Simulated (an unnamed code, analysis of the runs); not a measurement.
# linear P chain: one bond drawn out, part 3 of 4

Wanted: the passage from contact to tunnelling in a linear P chain.

unnamed code; DFT RPBE, plane waves, PAW; relaxation of a chain's period (the session's first sound run).

So far, conductance of the junction (G₀): step 4 (transmission between the leads, stretch of the bond -0.2 Å) 2.89; step 5 (stretch of the bond 0.3 Å) 2.71; step 7 (stretch of the bond 0.7 Å) 1.63.

### 8. Transmission, stretch of the bond 1.2 Å

Level of this step: DFT RPBE, plane waves, PAW; transmission of a junction in a chain (unnamed code).

The bond is now opened by 1.2 Å, the other bonds kept.

The cell differs from the one that the last finished run ended in (c 32.322 → 32.822 Å).

input.yaml reads:

```yaml
crystal:
  lattice:
    - [7.5, 0.0, 0.0]
    - [0.0, 7.5, 0.0]
    - [0.0, 0.0, 32.8224904968]
  atoms:
    - { symbol: P, position: [0.5, 0.5, 0.0] }
    - { symbol: P, position: [0.5, 0.5, 0.064229314] }
    - { symbol: P, position: [0.5, 0.5, 0.128458627] }
    - { symbol: P, position: [0.5, 0.5, 0.192687941] }
    - { symbol: P, position: [0.5, 0.5, 0.256917254] }
    - { symbol: P, position: [0.5, 0.5, 0.321146568] }
    - { symbol: P, position: [0.5, 0.5, 0.385375881] }
    - { symbol: P, position: [0.5, 0.5, 0.486165492] }
    - { symbol: P, position: [0.5, 0.5, 0.550394805] }
    - { symbol: P, position: [0.5, 0.5, 0.614624119] }
    - { symbol: P, position: [0.5, 0.5, 0.678853432] }
    - { symbol: P, position: [0.5, 0.5, 0.743082746] }
    - { symbol: P, position: [0.5, 0.5, 0.807312059] }
    - { symbol: P, position: [0.5, 0.5, 0.871541373] }
    - { symbol: P, position: [0.5, 0.5, 0.935770686] }
kpoints:
  mp_grid: { grid: [1, 1, 4] }
scf:
  occupations: { method: fermi_dirac, width: 0.05 }
hamiltonian:
  xc: rpbe
output:
  transmission:
    e_range: [-2, 2]
    de: 0.035
    kmesh: [1, 1]
    reduced_basis: true
    leads: [[14, 0]]
  dos: { projected: true, e_range: [-4, 3] }
  write_potential: true
  write_density: true
  volumetric_format: npy
```

The run is started by

```
> dft run input.yaml --threads 4 --pin off --max-ram 8192MiB --backend cpu --events-out ev --progress --plain --runs-dir out
```

Numbers of over 12 decimals in the logs are rounded to 6 here.

The program printed:

```text
[...]
Crystal: 15 atoms, lattice volume = 1846.265 Å³
Basis set: ecut = 420 eV, 36125 PW (Γ)
Bands: 53, of which v1, the nominal top of the filled ones, is band 38 counted from 1 (37 counted from 0)
Symmetry: 16 space group operations
[...]
k-points: 3 of 4
[...]
points     : 1, standing for a mesh of 1 x 1
[...]
filled         : 111.5 meV under the level at which it is neutral
    channels       : 3.000000e0 a spin
[...]
junction   : crystal 0 to crystal 0, -1.75 to 28.96 Å
    transmission   : 5.500749e-1 a spin
[...]
conductance    : 7.5830e13 S/m² at 300 K (7.5846e13 on every other energy)
[...]
resistance     : 1.0768e-2 Ω µm² beyond half of each lead's own
[key lines of the parts left out:]
SCF converged after 11 iterations
Free energy (F): -11368.100381 eV
Fermi energy:    -3.599944 eV
```

Run time: 21 s. Hardware: 4 threads of Intel Xeon Platinum 8488C (Sapphire Rapids), shared host; peak memory 2.3 GiB.

The conductance is 0.551 G₀, with 3 channels a spin open in the lead. The conductance is 0.34 times that of the last run that gave one. The lead's Hamiltonian steps by 52.3 meV, which the program calls too much for a lead. The largest term of the program's error estimate is 6 %.

### 9. The open system, stretch of the bond 1.8 Å

The bond is now opened by 1.8 Å, the other bonds kept.

The cell differs from the one that the last finished run ended in (c 32.822 → 33.422 Å).

input.yaml reads:

```yaml
crystal:
  lattice:
    - [7.5, 0.0, 0.0]
    - [0.0, 7.5, 0.0]
    - [0.0, 0.0, 33.4224904968]
  atoms:
    - { symbol: P, position: [0.5, 0.5, 0.0] }
    - { symbol: P, position: [0.5, 0.5, 0.06307627] }
    - { symbol: P, position: [0.5, 0.5, 0.12615254] }
    - { symbol: P, position: [0.5, 0.5, 0.18922881] }
    - { symbol: P, position: [0.5, 0.5, 0.25230508] }
    - { symbol: P, position: [0.5, 0.5, 0.31538135] }
    - { symbol: P, position: [0.5, 0.5, 0.37845762] }
    - { symbol: P, position: [0.5, 0.5, 0.49538984] }
    - { symbol: P, position: [0.5, 0.5, 0.55846611] }
    - { symbol: P, position: [0.5, 0.5, 0.62154238] }
    - { symbol: P, position: [0.5, 0.5, 0.68461865] }
    - { symbol: P, position: [0.5, 0.5, 0.74769492] }
    - { symbol: P, position: [0.5, 0.5, 0.81077119] }
    - { symbol: P, position: [0.5, 0.5, 0.87384746] }
    - { symbol: P, position: [0.5, 0.5, 0.93692373] }
kpoints:
  mp_grid: { grid: [1, 1, 4] }
scf:
  occupations: { method: fermi_dirac, width: 0.05 }
hamiltonian:
  xc: rpbe
output:
  transmission:
    e_range: [-2, 2]
    de: 0.035
    kmesh: [1, 1]
    reduced_basis: true
    leads: [[14, 0]]
  dos: { projected: true, e_range: [-4, 3] }
  write_potential: true
  write_density: true
  volumetric_format: npy
  elf: true
```

The program printed:

```text
[...]
Crystal: 15 atoms, lattice volume = 1880.015 Å³
Basis set: ecut = 420 eV, 36799 PW (Γ)
Bands: 53, of which v1, the nominal top of the filled ones, is band 38 counted from 1 (37 counted from 0)
Symmetry: 16 space group operations
[...]
k-points: 3 of 4
[...]
points     : 1, standing for a mesh of 1 x 1
[...]
filled         : 131.9 meV under the level at which it is neutral
    channels       : 3.000000e0 a spin
[...]
junction   : crystal 0 to crystal 0, -1.75 to 29.56 Å
    transmission   : 1.207758e-1 a spin
[...]
conductance    : 1.6668e13 S/m² at 300 K (1.6674e13 on every other energy)
[...]
resistance     : 5.7575e-2 Ω µm² beyond half of each lead's own
[key lines of the parts left out:]
SCF converged after 13 iterations
Free energy (F): -11368.068511 eV
Fermi energy:    -3.638618 eV
```

Run time: 22 s. Hardware: 4 threads; peak memory 2.3 GiB; 79 s of CPU time.

Transmission, one spin against energy, zero at the Fermi level:

| energy (eV) | transmission, one spin |
| --- | --- |
| -2.00 | 0.0381 |
| -1.90 | 0.0406 |
| -1.79 | 0.0430 |
| -1.69 | 0.0449 |
| -1.58 | 0.0464 |
| -1.48 | 0.0481 |
| -1.37 | 0.0500 |
| -1.23 | 0.0534 |
| -1.12 | 0.0565 |
| -1.02 | 0.0600 |
| -0.92 | 0.0638 |
| -0.81 | 0.0679 |
| -0.70 | 0.0723 |
| -0.60 | 0.0771 |
| -0.49 | 0.0826 |
| -0.39 | 0.0891 |
| -0.28 | 0.0968 |
| -0.18 | 0.106 |
| -0.07 | 0.115 |
| -0.01 | 0.121 |
| 0.07 | 0.126 |
| 0.17 | 0.132 |
| 0.28 | 0.134 |
| 0.38 | 0.135 |
| 0.48 | 0.134 |
| 0.59 | 0.133 |
| 0.69 | 0.132 |
| 0.80 | 0.133 |
| 0.91 | 0.134 |
| 1.01 | 0.137 |
| 1.11 | 0.141 |
| 1.22 | 0.145 |
| 1.36 | 0.153 |
| 1.47 | 0.158 |
| 1.57 | 0.163 |
| 1.68 | 0.168 |
| 1.78 | 0.172 |
| 1.89 | 0.175 |
| 1.99 | 0.178 |

The conductance is 0.121 G₀, with 3 channels a spin open in the lead. The conductance is 0.22 times that of the last run that gave one. The lead's Hamiltonian steps by 47.5 meV, which the program calls too much for a lead. The largest term of the program's error estimate is 7 %.

### 10. Landauer integrals

This step: Landauer integrals over the computed T(E), interpolated linearly between its energies (analysis of the runs above).

Numbers from this step:

```yaml
conductance_at_300_k_interpolated_from_t_e: 0.1210 G₀
thermopower_at_300_k: -4.677 μV/K
lorenz_number_over_l0: 0.9942
```

T(E) held rigid; rough near sharp steps of T(E). Table of conductance at 300 K by shift of the leads' level:

shift of the leads' level (eV), conductance at 300 K (G₀) and a bar from the least value:
```
     -1.6      0.046 
     -1.4      0.049 #
     -1.2      0.054 ##
     -1.0      0.061 ####
     -0.8      0.068 ######
     -0.6      0.077 ########
     -0.4      0.089 ###########
     -0.2      0.104 ###############
      0.0      0.121 ###################
      0.2      0.132 ######################
      0.4      0.134 ######################
      0.6      0.133 ######################
      0.8      0.133 ######################
      1.0      0.137 #######################
      1.2      0.145 #########################
      1.4      0.155 ############################
      1.6      0.164 ##############################
```

T(E) held rigid; rough near sharp steps of T(E). The thermopower at 300 K by shift of the leads' level:

| shift of the leads' level (eV) | thermopower at 300 K (μV/K) |
| --- | --- |
| -1.6 | -2.38 |
| -1.4 | -2.91 |
| -1.2 | -3.83 |
| -1.0 | -4.30 |
| -0.8 | -4.34 |
| -0.6 | -4.66 |
| -0.4 | -5.51 |
| -0.2 | -6.00 |
| 0.0 | -4.68 |
| 0.2 | -1.78 |
| 0.4 | 0.294 |
| 0.6 | 0.407 |
| 0.8 | -0.557 |
| 1.0 | -1.64 |
| 1.2 | -2.35 |
| 1.4 | -2.45 |
| 1.6 | -1.98 |

The two levels move by half the bias each and T(E) is held rigid. Current from the zero-bias T(E) against bias:

| bias (V) | current from the zero-bias T(E) (μA) |
| --- | --- |
| 0.000 | 0 |
| 0.100 | 0.937 |
| 0.200 | 1.87 |
| 0.300 | 2.80 |
| 0.400 | 3.72 |
| 0.500 | 4.63 |
| 0.600 | 5.53 |
| 0.700 | 6.41 |
| 0.800 | 7.28 |
| 0.900 | 8.14 |
| 1.000 | 8.98 |
| 1.100 | 9.81 |
| 1.200 | 10.6 |
| 1.300 | 11.4 |
| 1.400 | 12.2 |
| 1.500 | 13.0 |
| 1.600 | 13.8 |
| 1.700 | 14.6 |
| 1.800 | 15.4 |
| 1.900 | 16.1 |
| 2.000 | 16.9 |

The thermopower is -4.68 μV/K. The Lorenz ratio is 0.99, where the Wiedemann-Franz law gives 1. Moving the level by up to 0.1 eV either way gives -5.6 to -3.3 μV/K.

### 11. The open system, stretch of the bond 2.5 Å

This step: DFT RPBE, plane waves, PAW; transmission of a junction in a chain (unnamed code).

The bond is now opened by 2.5 Å, the other bonds kept.

The cell differs from the one that the last finished run ended in (c 33.422 → 34.122 Å).

input.yaml reads:

```yaml
crystal:
  lattice:
    - [7.5, 0.0, 0.0]
    - [0.0, 7.5, 0.0]
    - [0.0, 0.0, 34.1224904968]
  atoms:
    - { symbol: P, position: [0.5, 0.5, 0.0] }
    - { symbol: P, position: [0.5, 0.5, 0.061782303] }
    - { symbol: P, position: [0.5, 0.5, 0.123564605] }
    - { symbol: P, position: [0.5, 0.5, 0.185346908] }
    - { symbol: P, position: [0.5, 0.5, 0.24712921] }
    - { symbol: P, position: [0.5, 0.5, 0.308911513] }
    - { symbol: P, position: [0.5, 0.5, 0.370693816] }
    - { symbol: P, position: [0.5, 0.5, 0.505741579] }
    - { symbol: P, position: [0.5, 0.5, 0.567523882] }
    - { symbol: P, position: [0.5, 0.5, 0.629306184] }
    - { symbol: P, position: [0.5, 0.5, 0.691088487] }
    - { symbol: P, position: [0.5, 0.5, 0.75287079] }
    - { symbol: P, position: [0.5, 0.5, 0.814653092] }
    - { symbol: P, position: [0.5, 0.5, 0.876435395] }
    - { symbol: P, position: [0.5, 0.5, 0.938217697] }
kpoints:
  mp_grid: { grid: [1, 1, 4] }
scf:
  occupations: { method: fermi_dirac, width: 0.05 }
hamiltonian:
  xc: rpbe
output:
  transmission:
    e_range: [-2, 2]
    de: 0.035
    kmesh: [1, 1]
    reduced_basis: true
    leads: [[14, 0]]
  dos: { projected: true, e_range: [-4, 3] }
  write_potential: true
  write_density: true
  volumetric_format: npy
```

The program printed:

```text
[...]
Crystal: 15 atoms, lattice volume = 1919.390 Å³
Basis set: ecut = 420 eV, 37563 PW (Γ)
Bands: 53, of which v1, the nominal top of the filled ones, is band 38 counted from 1 (37 counted from 0)
Symmetry: 16 space group operations
[...]
k-points: 3 of 4
[...]
points     : 1, standing for a mesh of 1 x 1
[...]
filled         : 138.2 meV under the level at which it is neutral
    channels       : 3.000000e0 a spin
[...]
junction   : crystal 0 to crystal 0, -1.75 to 30.26 Å
    transmission   : 2.077642e-2 a spin
[...]
conductance    : 2.8705e12 S/m² at 300 K (2.8717e12 on every other energy)
[...]
resistance     : 3.4596e-1 Ω µm² beyond half of each lead's own
[key lines of the parts left out:]
SCF converged after 13 iterations
Free energy (F): -11368.061482 eV
Fermi energy:    -3.672373 eV
```

Wall time 21 s (4 threads); peak memory 2.3 GiB; 77 s of CPU time.

Transmission, one spin against energy, zero at the Fermi level:

| energy (eV) | transmission, one spin |
| --- | --- |
| -2.00 | 0.00532 |
| -1.90 | 0.00573 |
| -1.79 | 0.00613 |
| -1.69 | 0.00649 |
| -1.58 | 0.00683 |
| -1.48 | 0.00718 |
| -1.37 | 0.00759 |
| -1.23 | 0.00823 |
| -1.12 | 0.00880 |
| -1.02 | 0.00944 |
| -0.92 | 0.0101 |
| -0.81 | 0.0109 |
| -0.70 | 0.0117 |
| -0.60 | 0.0127 |
| -0.49 | 0.0137 |
| -0.39 | 0.0149 |
| -0.28 | 0.0163 |
| -0.18 | 0.0179 |
| -0.07 | 0.0196 |
| -0.01 | 0.0208 |
| 0.07 | 0.0218 |
| 0.17 | 0.0232 |
| 0.28 | 0.0242 |
| 0.38 | 0.0249 |
| 0.48 | 0.0254 |
| 0.59 | 0.0259 |
| 0.69 | 0.0265 |
| 0.80 | 0.0273 |
| 0.91 | 0.0282 |
| 1.01 | 0.0295 |
| 1.11 | 0.0309 |
| 1.22 | 0.0325 |
| 1.36 | 0.0350 |
| 1.47 | 0.0369 |
| 1.57 | 0.0390 |
| 1.68 | 0.0410 |
| 1.78 | 0.0431 |
| 1.89 | 0.0451 |
| 1.99 | 0.0473 |

The conductance is 0.0208 G₀, with 3 channels a spin open in the lead. The conductance is 0.17 times that of the last run that gave one. The lead's Hamiltonian steps by 45.1 meV, which the program calls too much for a lead. The largest term of the program's error estimate is 9 %.

### 12. The open system, stretch of the bond 3.3 Å

The bond is now opened by 3.3 Å, the other bonds kept.

The cell differs from the one that the last finished run ended in (c 34.122 → 34.922 Å).

input.yaml, the sections that differ from step 11:

```yaml
crystal:
  lattice:
    - [7.5, 0.0, 0.0]
    - [0.0, 7.5, 0.0]
    - [0.0, 0.0, 34.9224904968]
  atoms:
    - { symbol: P, position: [0.5, 0.5, 0.0] }
    - { symbol: P, position: [0.5, 0.5, 0.060367001] }
    - { symbol: P, position: [0.5, 0.5, 0.120734003] }
    - { symbol: P, position: [0.5, 0.5, 0.181101004] }
    - { symbol: P, position: [0.5, 0.5, 0.241468006] }
    - { symbol: P, position: [0.5, 0.5, 0.301835007] }
    - { symbol: P, position: [0.5, 0.5, 0.362202008] }
    - { symbol: P, position: [0.5, 0.5, 0.517063989] }
    - { symbol: P, position: [0.5, 0.5, 0.57743099] }
    - { symbol: P, position: [0.5, 0.5, 0.637797992] }
    - { symbol: P, position: [0.5, 0.5, 0.698164993] }
    - { symbol: P, position: [0.5, 0.5, 0.758531994] }
    - { symbol: P, position: [0.5, 0.5, 0.818898996] }
    - { symbol: P, position: [0.5, 0.5, 0.879265997] }
    - { symbol: P, position: [0.5, 0.5, 0.939632999] }
# kpoints, scf, hamiltonian, output: as in step 11
```

The program printed:

```text
[...]
Crystal: 15 atoms, lattice volume = 1964.390 Å³
Basis set: ecut = 420 eV, 38461 PW (Γ)
Bands: 53, of which v1, the nominal top of the filled ones, is band 38 counted from 1 (37 counted from 0)
Symmetry: 16 space group operations
[...]
k-points: 3 of 4
[...]
points     : 1, standing for a mesh of 1 x 1
[...]
filled         : 139.4 meV under the level at which it is neutral
    channels       : 3.000000e0 a spin
[...]
junction   : crystal 0 to crystal 0, -1.75 to 31.06 Å
    transmission   : 3.009028e-3 a spin
[...]
conductance    : 4.1627e11 S/m² at 300 K (4.1649e11 on every other energy)
[...]
resistance     : 2.3999e0 Ω µm² beyond half of each lead's own
[key lines of the parts left out:]
SCF converged after 13 iterations
Free energy (F): -11368.055048 eV
Fermi energy:    -3.707286 eV
```

Wall time 22 s (4 threads); peak memory 2.4 GiB; 81 s of CPU time.

The conductance is 0.00302 G₀, with 3 channels a spin open in the lead. The conductance is 0.15 times that of the last run that gave one. The lead's Hamiltonian steps by 44.6 meV, which the program calls too much for a lead. The largest term of the program's error estimate is 12 %.

### 13. Transmission between the leads, stretch of the bond 4.2 Å

The bond is now opened by 4.2 Å, the other bonds kept.

The cell differs from the one that the last finished run ended in (c 34.922 → 35.822 Å).

input.yaml, the sections that differ from step 12:

```yaml
crystal:
  lattice:
    - [7.5, 0.0, 0.0]
    - [0.0, 7.5, 0.0]
    - [0.0, 0.0, 35.8224904968]
  atoms:
    - { symbol: P, position: [0.5, 0.5, 0.0] }
    - { symbol: P, position: [0.5, 0.5, 0.058850348] }
    - { symbol: P, position: [0.5, 0.5, 0.117700696] }
    - { symbol: P, position: [0.5, 0.5, 0.176551044] }
    - { symbol: P, position: [0.5, 0.5, 0.235401392] }
    - { symbol: P, position: [0.5, 0.5, 0.29425174] }
    - { symbol: P, position: [0.5, 0.5, 0.353102088] }
    - { symbol: P, position: [0.5, 0.5, 0.529197216] }
    - { symbol: P, position: [0.5, 0.5, 0.588047564] }
    - { symbol: P, position: [0.5, 0.5, 0.646897912] }
    - { symbol: P, position: [0.5, 0.5, 0.70574826] }
    - { symbol: P, position: [0.5, 0.5, 0.764598608] }
    - { symbol: P, position: [0.5, 0.5, 0.823448956] }
    - { symbol: P, position: [0.5, 0.5, 0.882299304] }
    - { symbol: P, position: [0.5, 0.5, 0.941149652] }
# kpoints, scf, hamiltonian, output: as in step 12
```

The program printed:

```text
[...]
Crystal: 15 atoms, lattice volume = 2015.015 Å³
Basis set: ecut = 420 eV, 39391 PW (Γ)
Bands: 53, of which v1, the nominal top of the filled ones, is band 38 counted from 1 (37 counted from 0)
Symmetry: 16 space group operations
[...]
k-points: 3 of 4
[...]
points     : 1, standing for a mesh of 1 x 1
[...]
filled         : 139.7 meV under the level at which it is neutral
    channels       : 3.000000e0 a spin
[...]
junction   : crystal 0 to crystal 0, -1.75 to 31.96 Å
    transmission   : 3.330208e-4 a spin
[...]
conductance    : 4.6139e10 S/m² at 300 K (4.6171e10 on every other energy)
[...]
resistance     : 2.1671e1 Ω µm² beyond half of each lead's own
[key lines of the parts left out:]
SCF converged after 12 iterations
Free energy (F): -11368.051159 eV
Fermi energy:    -3.744230 eV
```

It took 21 s on 4 threads; peak memory 2.4 GiB.

The conductance is 3.3e-4 G₀, with 3 channels a spin open in the lead. The conductance is 0.11 times that of the last run that gave one. The lead's Hamiltonian steps by 44.5 meV, which the program calls too much for a lead. The largest term of the program's error estimate is 15 %.

### 14. Comparing the runs

Times are for 4 threads of Intel Xeon Platinum 8488C (Sapphire Rapids), shared host. The series side by side:

| no. | stretch of the bond (Å) | conductance at 300 K (G₀) | time | memory (GiB) |
| --- | --- | --- | --- | --- |
| 1 | -0.2 | 2.893 | 17 s | 2.2 |
| 2 | 0.3 | 2.714 | 17 s | 2.2 |
| 3 | 0.7 | 1.634 | 19 s | 2.2 |
| 4 | 1.2 | 0.5505 | 21 s | 2.3 |
| 5 | 1.8 | 0.1210 | 22 s | 2.3 |
| 6 | 2.5 | 0.02084 | 21 s | 2.3 |
| 7 | 3.3 | 0.003022 | 22 s | 2.4 |
| 8 | 4.2 | 3.35e-4 | 21 s | 2.4 |

The runs together. Transmission against energy, zero at the Fermi level:

| energy (eV) | -0.2 | 0.3 | 1.2 | 1.8 | 3.3 | 4.2 |
| --- | --- | --- | --- | --- | --- | --- |
| -2.000 | 2.52 | 1.94 | 0.201 | 0.0381 | 5.9e-4 | 4.8e-5 |
| -1.790 | 2.58 | 2.06 | 0.225 | 0.0430 | 7.0e-4 | 5.8e-5 |
| -1.615 | 2.62 | 2.09 | 0.235 | 0.0459 | 7.9e-4 | 6.8e-5 |
| -1.405 | 2.70 | 2.17 | 0.245 | 0.0493 | 9.1e-4 | 8.1e-5 |
| -1.195 | 2.76 | 2.30 | 0.267 | 0.0544 | 0.00106 | 9.8e-5 |
| -0.985 | 2.80 | 2.40 | 0.299 | 0.0612 | 0.00125 | 1.2e-4 |
| -0.810 | 2.81 | 2.46 | 0.328 | 0.0679 | 0.00145 | 1.4e-4 |
| -0.600 | 2.84 | 2.53 | 0.366 | 0.0771 | 0.00172 | 1.8e-4 |
| -0.390 | 2.86 | 2.61 | 0.417 | 0.0891 | 0.00208 | 2.2e-4 |
| -0.215 | 2.88 | 2.67 | 0.476 | 0.103 | 0.00246 | 2.6e-4 |
| -0.005 | 2.89 | 2.71 | 0.550 | 0.121 | 0.00301 | 3.3e-4 |
| 0.030 | 2.89 | 2.72 | 0.560 | 0.123 | 0.00310 | 3.5e-4 |
| 0.100 | 2.89 | 2.72 | 0.575 | 0.128 | 0.00329 | 3.7e-4 |
| 0.205 | 2.89 | 2.71 | 0.586 | 0.133 | 0.00354 | 4.1e-4 |
| 0.415 | 2.87 | 2.68 | 0.569 | 0.134 | 0.00398 | 4.9e-4 |
| 0.590 | 2.85 | 2.63 | 0.542 | 0.133 | 0.00433 | 5.6e-4 |
| 0.800 | 2.84 | 2.60 | 0.521 | 0.133 | 0.00485 | 6.7e-4 |
| 1.010 | 2.83 | 2.59 | 0.522 | 0.137 | 0.00553 | 8.1e-4 |
| 1.185 | 2.83 | 2.60 | 0.537 | 0.144 | 0.00626 | 9.5e-4 |
| 1.395 | 2.84 | 2.62 | 0.562 | 0.154 | 0.00733 | 0.00118 |
| 1.605 | 2.84 | 2.62 | 0.582 | 0.165 | 0.00861 | 0.00147 |
| 1.815 | 2.83 | 2.61 | 0.587 | 0.173 | 0.0101 | 0.00185 |

### 15. The trend

This step: exponential fit of the tunnelling conductance (analysis of the runs above).

A straight line through the logarithm tests for exponential decay.

The conductance of the junction by stretch of one bond:

| stretch of one bond (Å) | conductance of the junction (G₀) |
| --- | --- |
| 1.800 | 0.121 |
| 2.500 | 0.0208 |
| 3.300 | 0.00302 |
| 4.200 | 3.3e-4 |

Least-squares line through the logarithm of the conductance of the junction (ln values against stretch of one bond). The fit:

| slope | intercept | r.m.s. residual | points |
| --- | --- | --- | --- |
| -2.449 | 2.279 | 0.0164 | 4 |

By hand, from the two widest gaps: β = ln(0.00302 / 3.3e-4) / 0.9 Å = 2.44 per Å. With G ∝ exp(−2κd), κ = 1.222 Å⁻¹, and a flat barrier of ħ²κ²/2m = 3.81 eV·Å² × κ² = 5.69 eV would give it.

(Continued in part 4 of 4.)

[Logs are printed without paths, hosts, clocks, repeated set-up lines and the standing remarks that a program may print on its own settings, such as how far it seeks lower states.]

[Hosts, paths, dates, database ids (printed as entryN), source tags and the programs' standing remarks are cut or masked in the printed files.]
